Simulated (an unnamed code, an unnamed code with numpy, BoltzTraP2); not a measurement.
## What limits the mobility in Mg2SO (invented, alpha-NaFeO2 type)

Aim: how strongly do carriers in Mg2SO (invented, alpha-NaFeO2 type) couple to the lattice, and what mobility can be expected? The cell was relaxed beforehand at this level; its volume lies 6.2 % over that of the starting entry.

Program: the unnamed code. Level of theory: DFT PBE, scalar-relativistic, plane waves, PAW. Results are calculated unless marked as measured.

### 1. The starting structure

It takes space group R-3m (No. 166, trigonal). The conventional cell has a = 3.366 Å, b = 3.366 Å, c = 16.638 Å, α = 90.00°, β = 90.00°, γ = 120.00°. Nearest to O lie 6 Mg at 2.28 Å. S has 6 Mg at 2.50 Å nearest. Nearest to Mg lie 3 O at 2.28 Å and 3 S at 2.50 Å. Farther neighbours and most contacts between anions are not listed.

As a file:

```cif
data_structure
_symmetry_space_group_name_H-M 'R-3m:H'
_symmetry_Int_Tables_number 166
_cell_length_a 3.3663
_cell_length_b 3.3663
_cell_length_c 16.6380
_cell_angle_alpha 90.000
_cell_angle_beta 90.000
_cell_angle_gamma 120.000
_cell_volume 163.28
loop_
_atom_site_label
_atom_site_type_symbol
_atom_site_symmetry_multiplicity
_atom_site_Wyckoff_symbol
_atom_site_fract_x
_atom_site_fract_y
_atom_site_fract_z
_atom_site_occupancy
O1 O 3 a 0.00000 0.00000 0.00000 1
S1 S 3 b 0.66667 0.33333 0.83333 1
Mg1 Mg 6 c 0.33333 0.66667 0.92814 1
```

### 2. Tighter thresholds

The runs that follow take small differences, which need a base closer to rest than an ordinary relaxation gives.

Input file input.yaml:

```yaml
crystal:
  lattice:
    - [1.6831351481, 0.9717585308, 5.5460111718]
    - [-1.6831351481, 0.9717585308, 5.5460111718]
    - [0.0, -1.9435170617, 5.5460111717]
  atoms:
    - { symbol: O, position: [1.0, 0.0, 0.0] }
    - { symbol: S, position: [0.5, 0.5, 0.5] }
    - { symbol: Mg, position: [0.2614700829, 0.2614700829, 0.2614700829] }
    - { symbol: Mg, position: [0.7385299171, 0.7385299171, 0.7385299171] }
kpoints:
  mp_grid: { grid: [9, 9, 9] }
hamiltonian:
  xc: pbe
scf:
  occupations: { method: fixed }
output:
  forces: true
  stress: true
  eigenvalues: true
relax:
  adjacent_minimum: "off"
  f_tol: 0.001
  max_steps: 60
  cell: { stress_tol: 0.01 }
```

On the command line:

```bash
> dft run input.yaml --threads 2 --pin off --max-ram 5120MiB --backend cpu --events-out ev --progress --plain --runs-dir out
```

Numbers of over 12 decimals in the logs are rounded to 6 here.

The log of the run:

```text
[...]
cell:  # Å, volume = 54.4308 Å³
    - [1.683092, 0.971733, 5.546753]
    - [-1.683092, 0.971733, 5.546753]
    - [0, -1.943467, 5.546753]
  atoms:
    - { symbol: O, position: [1.0, 5.551115123125783e-17, 5.551115123125783e-17] }
    - { symbol: S, position: [0.500000, 0.500000, 0.500000] }
    - { symbol: Mg, position: [0.261471, 0.261471, 0.261471] }
    - { symbol: Mg, position: [0.738529, 0.738529, 0.738529] }
[key lines of the parts left out:]
SCF converged after 6 iterations
Free energy (F): -5321.980665 eV
Fermi energy:    8.215284 eV
P = ⅓ Tr σ = 0.0012 GPa (0.012 kbar)
```

Run time: 4.6 s. Hardware: 2 threads of Intel Xeon 6975P-C (Granite Rapids), shared host; peak memory 0.44 GiB; 8.7 s of CPU time.

Little changed from the start: no atom moved by 0.005 Å and no cell edge by 0.1 %.

Numbers from this step:

* free energy: -5321.9807 eV
* pressure: 0.001169 GPa
* energy per atom: -1330.4952 eV
* volume per atom: 13.61 Å³
* VBM k: 0, 0, 0
* CBM k: 0, 0, 0
* gap on the ground-state mesh: 0.9519 eV
* direct gap on the ground-state mesh: 0.9519 eV

### 3. Curvature at the band edges

Central differences along 13 directions give the curvature at each extremum. Two step lengths are used, which the caption names.

Input file input.yaml:

```yaml
crystal:
  lattice:
    - [1.683091533, 0.9717333496, 5.546753128]
    - [-1.683091533, 0.9717333496, 5.546753128]
    - [0.0, -1.9434666994, 5.5467531279]
  atoms:
    - { symbol: O, position: [1.0, 0.0, 0.0] }
    - { symbol: S, position: [0.5, 0.5, 0.5] }
    - { symbol: Mg, position: [0.2614709177, 0.2614709177, 0.2614709177] }
    - { symbol: Mg, position: [0.7385290823, 0.7385290823, 0.7385290823] }
kpoints:
  mp_grid: { grid: [9, 9, 9] }
hamiltonian:
  xc: pbe
scf:
  occupations: { method: gaussian, width: 0.01 }
  n_extra_bands: 10
output:
  eigenvalues: true
  eigenstates:
    kpoints:
      - [0.0, 0.0, 0.0]
      - [0.002142979, -0.002142979, 0.0]
      - [0.001237249, 0.001237249, -0.002474499]
      - [0.007062345, 0.007062345, 0.007062345]
      - [0.002390182, -0.000640447, -0.001749735]
      - [0.000640447, -0.002390182, 0.001749735]
      - [0.006509147, 0.003478518, 0.004993832]
      - [-0.003478518, -0.006509147, -0.004993832]
      [... 98 more points cut here ...]
checkpoint:
  read: start.run
  write: ck
  compress: false
  write_wavefunctions: false
  write_every: 100000
```

The log of the run:

```text
Warning: checkpoint.read: basis.xc_grid differs: saved 2, current 1 (points along each axis for each point of the dense box; where the key is left out runs that use forces, runs that use the stress, dielectric runs by a finite field, finite-displacement phonons, runs of phonons.displacement_patterns under a GGA or a meta-GGA, phonons by method: dfpt, dielectric runs by the response, runs on support functions, runs on [...]
[...]
--- Band table (eV; the first three rows and the last of 85) ---
  k-point 0: bands = [... 12 lower, 5.3377, 6.6240, 8.2153, 8.2153, 9.1672, 14.0766, 16.4832, 16.4832, ... 6 higher]
  k-point 1: bands = [... 12 lower, 5.2793, 6.5453, 7.3466, 8.0300, 9.7654, 14.7570, 15.8535, 16.6193, ... 6 higher]
  k-point 2: bands = [... 12 lower, 5.1369, 5.7197, 6.3138, 7.6174, 10.9654, 14.1897, 14.9897, 16.9078, ... 6 higher]
  k-point 84: bands = [... 12 lower, 5.2583, 5.2888, 7.4142, 7.9970, 11.5151, 14.2275, 14.8890, 16.2260, ... 6 higher]
[key lines of the parts left out:]
SCF converged after 7 iterations
Free energy (F): -5321.980695 eV
Fermi energy:    8.691315 eV
```

The job ended after 2.4 s (2 threads; peak memory 0.42 GiB; 4.5 s of CPU time).

Numbers from this step:

* gap: 0.9519 eV
* least direct gap at the extrema: 0.9519 eV

Principal masses from central differences at 0.008 and 0.03 1/Å; none where several bands meet, where no mass tensor could be fitted or where the gap at the point is too small for a parabola. Band extrema:

| band | point | k1 | k2 | k3 | valleys in the zone | degeneracy | E - E_VBM (eV) | direct gap there (eV) | m1 (m_e) | m2 (m_e) | m3 (m_e) | DOS mass of one valley (m_e) | conductivity mass (m_e) | non-parabolicity (1/eV) |
| --- | --- | --- | --- | --- | --- | --- | --- | --- | --- | --- | --- | --- | --- | --- |
| conduction | Γ | 0 | 0 | 0 | 1 | 1 | 0.9519 | 0.9519 | 0.211 | 0.303 | 0.303 | 0.268 | 0.264 | - |
| valence | Γ | 0 | 0 | 0 | 1 | 2 | 0 | 0.9519 | - | - | - | - | - | - |

The refined gap is 0.952 eV, within a few meV of the value on the ground-state mesh.

### 4. Deformation potentials

Levels of different cells share no zero. Differences between bands need none; single edges are taken against a deep semicore band.

This step: DFT PBE, scalar-relativistic, plane waves, PAW (unnamed code with numpy post-processing).

Numbers from this step:

```
modulus for uniform scaling (Voigt)     : 97.4 GPa
conduction volume potential             : -1.516 eV, from the deepest semicore band
valence volume potential                : 0.186 eV, from the deepest semicore band
longitudinal constants                  : 163.8, 163.8, 204.9 GPa, along x, y and z of the run's Cartesian frame, ions relaxed
effective acoustic potentials           : 1.63, 6.42 eV, electrons and holes, as the scattering model takes them: the volume part, with a shear part where a uniaxial potential or b and d were obtained; below cubic symmetry the r.m.s. over the strain directions that were run, each counted once
bulk modulus                            : 97.4 GPa
volume deformation potential of the gap : -1.702 eV, dE_gap/dlnV
pressure coefficient of the gap         : 16.3 meV/GPa
```

Central differences at +-0.005; hydro per unit volume strain; mean over a degenerate set; potential at the nuclei: smooth potential under a Gaussian of 0.2 Å, mean over atoms; neither reference gives absolute potentials. Deformation, by row:

| strain | band | point | kx (Å⁻¹) | ky (Å⁻¹) | kz (Å⁻¹) | dE/d(strain), from the electrostatic potential at the nuclei (eV) | the same from the deepest semicore band (eV) | lowest branch less the mean (eV) | highest branch less the mean (eV) |
| --- | --- | --- | --- | --- | --- | --- | --- | --- | --- |
| hydro | conduction | Γ | 0 | 0 | 0 | - | -1.516 | - | - |
| hydro | valence | Γ | 0 | 0 | 0 | - | 0.186 | 0 | 0 |
| xx | conduction | Γ | 0 | 0 | 0 | - | -1.331 | - | - |
| xx | valence | Γ | 0 | 0 | 0 | - | -3.288 | -4.542 | 4.542 |
| zz | conduction | Γ | 0 | 0 | 0 | - | -1.885 | - | - |
| zz | valence | Γ | 0 | 0 | 0 | - | 7.134 | 0 | 0 |

One per cent more volume, by uniform scaling, moves the gap of 0.95 eV by -17 meV.

### 5. Linear response at Γ

The response to fields and displacements at Γ gives ε∞, the Born charges and the optical modes.

This step: DFT PBE, scalar-relativistic, plane waves, PAW (unnamed code).

input.yaml, the sections that differ from step 3:

```yaml
scf:
  occupations: { method: fixed }
output:
  eigenvalues: true
phonons:
  method: dfpt
  dielectric: true
  rigid_motions: translations
# crystal, kpoints, hamiltonian: as in step 3
# checkpoint: removed
```

The log of the run:

```text
[...]
Crystal: 4 atoms, lattice volume = 54.431 Å³
Basis set: ecut = 420 eV, 1075 PW (Γ), exchange–correlation on 80×80×80 points (8 copies of the dense FFT grid, shifted against one another)
Bands: 20, of which v1, the nominal top of the filled ones, is band 16 counted from 1 (15 counted from 0)
Symmetry: 12 space group operations
k-points: 205 of 729 (irreducible under 2 space group operations, time reversal used)
[...]
optical modes at Γ + LO–TO along q̂ = [1.0000, 0.0000, 0.0000]:
      ω (cm⁻¹)  modes    IR ((D/Å)²/amu)
[...]
optical modes at Γ + LO–TO along q̂ = [0.0000, 1.0000, 0.0000]:
      ω (cm⁻¹)  modes    IR ((D/Å)²/amu)
[...]
optical modes at Γ + LO–TO along q̂ = [0.0000, 0.0000, 1.0000]:
      ω (cm⁻¹)  modes    IR ((D/Å)²/amu)
[...]
263.87      2            19.3638
        382.99      1             0.3013
        422.45      1             0.0000
        511.80      1            21.4018
[key lines of the parts left out:]
SCF converged after 8 iterations
Free energy (F): -5321.980665 eV
Fermi energy:    8.215281 eV
```

Run time: 97 s. Hardware: 2 threads; peak memory 1.2 GiB; 3.2 min of CPU time.

Numbers from this step:

```yaml
point_group: -3m
```

ε∞:

```
4.73 0.00 0.00
0.00 4.73 0.00
0.00 0.00 4.61
```

ε₀ (ions relaxed, fixed cell):

```
24.05  0.00  0.00
 0.00 24.05  0.00
 0.00  0.00 16.00
```

Born charge (rows field, columns displacement) (e), principal values of the symmetric part by kind of site:

| atom | atoms with these values | low | middle | high | mean |
| --- | --- | --- | --- | --- | --- |
| O1 | 1 | -2.55 | -2.25 | -2.25 | -2.35 |
| S2 | 1 | -2.02 | -2.02 | -1.95 | -2.00 |
| Mg3 | 2 | 2.14 | 2.14 | 2.25 | 2.17 |

In full for S2:

```
-2.02  0.00  0.00
 0.00 -2.02  0.00
 0.00  0.00 -1.95
```

Transverse modes. Infrared lines, with heights relative to the strongest:

| position (cm⁻¹) | label | IR intensity ((D/A)^2/amu), degenerate modes summed, relative |
| --- | --- | --- |
| 161 | Eu | 88 |
| 206 | Eg | 0.0 |
| 264 | Eu | 92 |
| 271 | A2u | 100 |
| 388 | A2u | 3.2 |
| 422 | A1g | 0.0 |

No LO-TO term; unit eigenvectors of the mass-weighted matrix. Modes at Γ, with each element's share of the kinetic energy:

| mode | frequency (cm⁻¹) | symmetry | O % | S % | Mg % |
| --- | --- | --- | --- | --- | --- |
| 1 | 0.0 | - | 17 | 33 | 50 |
| 2 | 0.0 | - | 17 | 33 | 50 |
| 3 | 0.0 | - | 17 | 33 | 50 |
| 4 | 161.3 | Eu | 83 | 6 | 11 |
| 5 | 161.3 | Eu | 83 | 6 | 11 |
| 6 | 205.8 | Eg | 0 | 0 | 100 |
| 7 | 205.8 | Eg | 0 | 0 | 100 |
| 8 | 263.9 | Eu | 0 | 61 | 39 |
| 9 | 263.9 | Eu | 0 | 61 | 39 |
| 10 | 271.1 | A2u | 28 | 23 | 48 |
| 11 | 388.2 | A2u | 55 | 44 | 1 |
| 12 | 422.4 | A1g | 0 | 0 | 100 |

Displacements in mode 5 (161.3 cm⁻¹), the largest set to 1:
```
O1   0.00  1.00  0.00
S2   0.00 -0.18  0.00
Mg3  0.00 -0.21  0.00
Mg4  0.00 -0.21  0.00
```

Displacements in mode 12 (422.4 cm⁻¹), the largest set to 1:
```
O1   0.00  0.00  0.00
S2   0.00  0.00  0.00
Mg3  0.00  0.00  1.00
Mg4  0.00  0.00 -1.00
```

The ions raise the dielectric constant from 4.69 to 21.4, as means over the axes. At Γ itself the modes leave out the LO-TO term; with it the longitudinal polar modes lie above their transverse partners.

### 6. Polaron and mobility models

The masses and dielectric data now enter closed formulas: Feynman's polaron for polar coupling, and, with the potentials and the stiffness, relaxation times for acoustic, polar and impurity scattering.

This step: DFT PBE, scalar-relativistic, plane waves, PAW (unnamed code with numpy post-processing).

Numbers from this step:

- electron hydrogenic level: 7.88 meV, effective-mass donor or acceptor, conductivity mass and static constant
- electron bohr radius: 42.8 Å
- hole hydrogenic level: 30.6 meV, effective-mass donor or acceptor, conductivity mass and static constant
- hole bohr radius: 11 Å
- Wannier exciton binding: 130, 6.27 meV, with eps_inf and with eps_static

Parabolic valleys; elastic rates added, polar scattering with in-scattering (Rode's ladder). Electrons at 300 K, model:

| n = N_ionised (cm^-3) | mobility (cm²/Vs) | \|S\| (uV/K) | conductivity (S/cm) | power factor (uW/cm K²) |
| --- | --- | --- | --- | --- |
| 1.00e15 | 227 | 866 | 0.0364 | 0.0272 |
| 1.00e16 | 226 | 667 | 0.362 | 0.161 |
| 1.00e17 | 218 | 471 | 3.5 | 0.775 |
| 1.00e18 | 187 | 278 | 30 | 2.32 |
| 1.00e19 | 125 | 117 | 201 | 2.77 |
| 1.00e20 | 164 | 33 | 2620 | 2.88 |

Isotropic Froehlich model, one effective LO mode; binding, v, w, mass and radius near 0 K, while the mobility takes v and w at 300 K. Polarons, by row:

| carrier | Froehlich alpha | alpha hw (meV) | Feynman binding energy (meV) | v | w | model mass v²/w² (band masses) | radius (Å) | Hellwarth mobility at 300 K (cm²/Vs) |
| --- | --- | --- | --- | --- | --- | --- | --- | --- |
| electron | 1.33 | 76.3 | 78 | 3.1 | 2.77 | 1.25 | 34.4 | 94.5 |
| hole | 3.5 | 201 | 213 | 3.5 | 2.41 | 2.1 | 7.62 | 5.24 |

300 K, model. Mobility, electron, mobility against carriers:

| carriers (cm^-3) | mobility, electron, mobility (cm²/Vs) |
| --- | --- |
| 1.0e15 | 227 |
| 1.0e16 | 226 |
| 1.0e17 | 218 |
| 1.0e18 | 187 |
| 1.0e19 | 125 |
| 1.0e20 | 164 |

Models at n = N_ionised = 1e16 cm^-3; no intervalley or optical deformation scattering. Table of electron mobility by temperature; values in cm²/Vs:

| temperature (K) | Hellwarth polaron | acoustic | polar optical | impurity | total |
| --- | --- | --- | --- | --- | --- |
| 100 | 3520 | 5.8e5 | 26700 | 51600 | 14800 |
| 150 | 538 | 3.2e5 | 2780 | 82900 | 2560 |
| 200 | 221 | 2.0e5 | 833 | 1.2e5 | 812 |
| 300 | 94.5 | 1.1e5 | 227 | 1.9e5 | 226 |
| 400 | 62.7 | 72400 | 116 | 2.8e5 | 115 |
| 500 | 49 | 51800 | 77.4 | 3.7e5 | 77.2 |
| 700 | 36.7 | 31300 | 50.2 | 5.7e5 | 50.1 |

Models at n = N_ionised = 1e16 cm^-3; no intervalley or optical deformation scattering. The hole mobility, Hellwarth polaron by temperature:

| temperature (K) | hole mobility, Hellwarth polaron (cm²/Vs) |
| --- | --- |
| 100 | 197 |
| 150 | 29.9 |
| 200 | 12.2 |
| 300 | 5.24 |
| 400 | 3.56 |
| 500 | 2.88 |
| 700 | 2.29 |

Formulas: α = (e²/4πε₀ħ)(1/ε∞ − 1/ε₀)√(m/2ħω) with the density-of-states mass of one valley; Feynman's variational v and w at temperature (Ōsaka), with Hellwarth's mobility on the conductivity mass; acoustic rate ∝ D² kT g(E)/C; Brooks–Herring impurities; elastic rates added at each energy, and the polar term solved with its in-scattering on Rode's ladder of energies E ± ħω; hydrogenic level 13.6 eV · m/ε₀² on the conductivity mass. The relaxation-time rows were computed again from the same inputs, since a first pass had left out the in-scattering and read low.

The models took:

| Item | Value |
| --- | --- |
| masses from | DFT PBE, scalar-relativistic, plane waves, PAW  |
| coupling from | DFT PBE, scalar-relativistic, plane waves, PAW  |
| ε∞ | 4.688  |
| ε static | 21.37  |
| LO energy | 57.53 meV, effective (Hellwarth-Biaggio B) |
| longitudinal modulus | 177.5 GPa |
| potential reference | deepest semicore band  |
| electron DOS mass | 0.268 m_e, one valley and band |
| electron conductivity mass | 0.264 m_e |
| electron valleys or bands | 1  |
| electron deformation potential | 1.63 eV (0.5 at least) |
| hole DOS mass | 1.86 m_e, one valley and band |
| hole conductivity mass | 1.03 m_e |
| hole valleys or bands | 2  |

### 7. Outcome

```json
{
 "electron polaron": "α = 1.33, binding 78 meV, Hellwarth mobility (polar modes) 94.5 cm²/Vs at 300 K",
 "hole polaron": "α = 3.5, binding 213 meV, Hellwarth mobility (polar modes) 5.24 cm²/Vs at 300 K",
 "electron mobility, model, 300 K, 1e17 cm⁻³": "218 cm²/Vs",
 "electron hydrogenic level": "7.88 meV, effective-mass donor or acceptor, conductivity mass and static constant",
 "electron bohr radius": "42.8 Å",
 "hole hydrogenic level": "30.6 meV, effective-mass donor or acceptor, conductivity mass and static constant",
 "hole bohr radius": "11 Å",
 "Wannier exciton binding": "130, 6.27 meV, with eps_inf and with eps_static"
}
```

What this shows: The relaxation-time mobilities include in-scattering, computed again from the inputs after a first pass without it. Both carriers couple with intermediate strength, and form large polarons of raised mass. No relaxation-time mobility is given for the hole: its polar coupling is too strong for a scattering picture. The continuum model cannot tell whether a carrier traps itself on a few atoms, as holes do in many halides and oxides. Two models stand side by side: the polaron model dresses the carrier and counts polar modes alone, while the relaxation-time model keeps the bare mass and adds acoustic and impurity scattering, so their mobilities need not agree. Hellwarth's formula also reads low where kT is well under the phonon energy, by about 3kT/2ħω. For electrons at 300 K and 1e16 cm⁻³ the polar optical scattering limits the model's mobility. These are closed-form models on parabolic, isotropic bands, good for trends. They leave out intervalley, optical deformation and piezoelectric scattering, so where polar coupling is weak the mobilities can be several times too high, for holes up to ten times. Semilocal functionals usually give gaps that are too small, and light masses that are too light along with them. The structure was built on a prototype and is not known to exist; its stability against other structures was not tested. Heavy hole masses rest on level differences of a few meV, which the changing plane-wave count disturbs at this cutoff; they can be off by a quarter. Below cubic symmetry pressure strains the axes unequally, so the pressure coefficient is built from the potentials along the axes and differs from −a/B.

[Launcher and loader lines and one remark on files are left out of these logs.]

[Logs are printed without paths, hosts, clocks, repeated set-up lines and the standing remarks that a program may print on its own settings, such as how far it seeks lower states.]

[Hosts, paths, dates, database ids (printed as entryN), source tags and the programs' standing remarks are cut or masked in the printed files.]
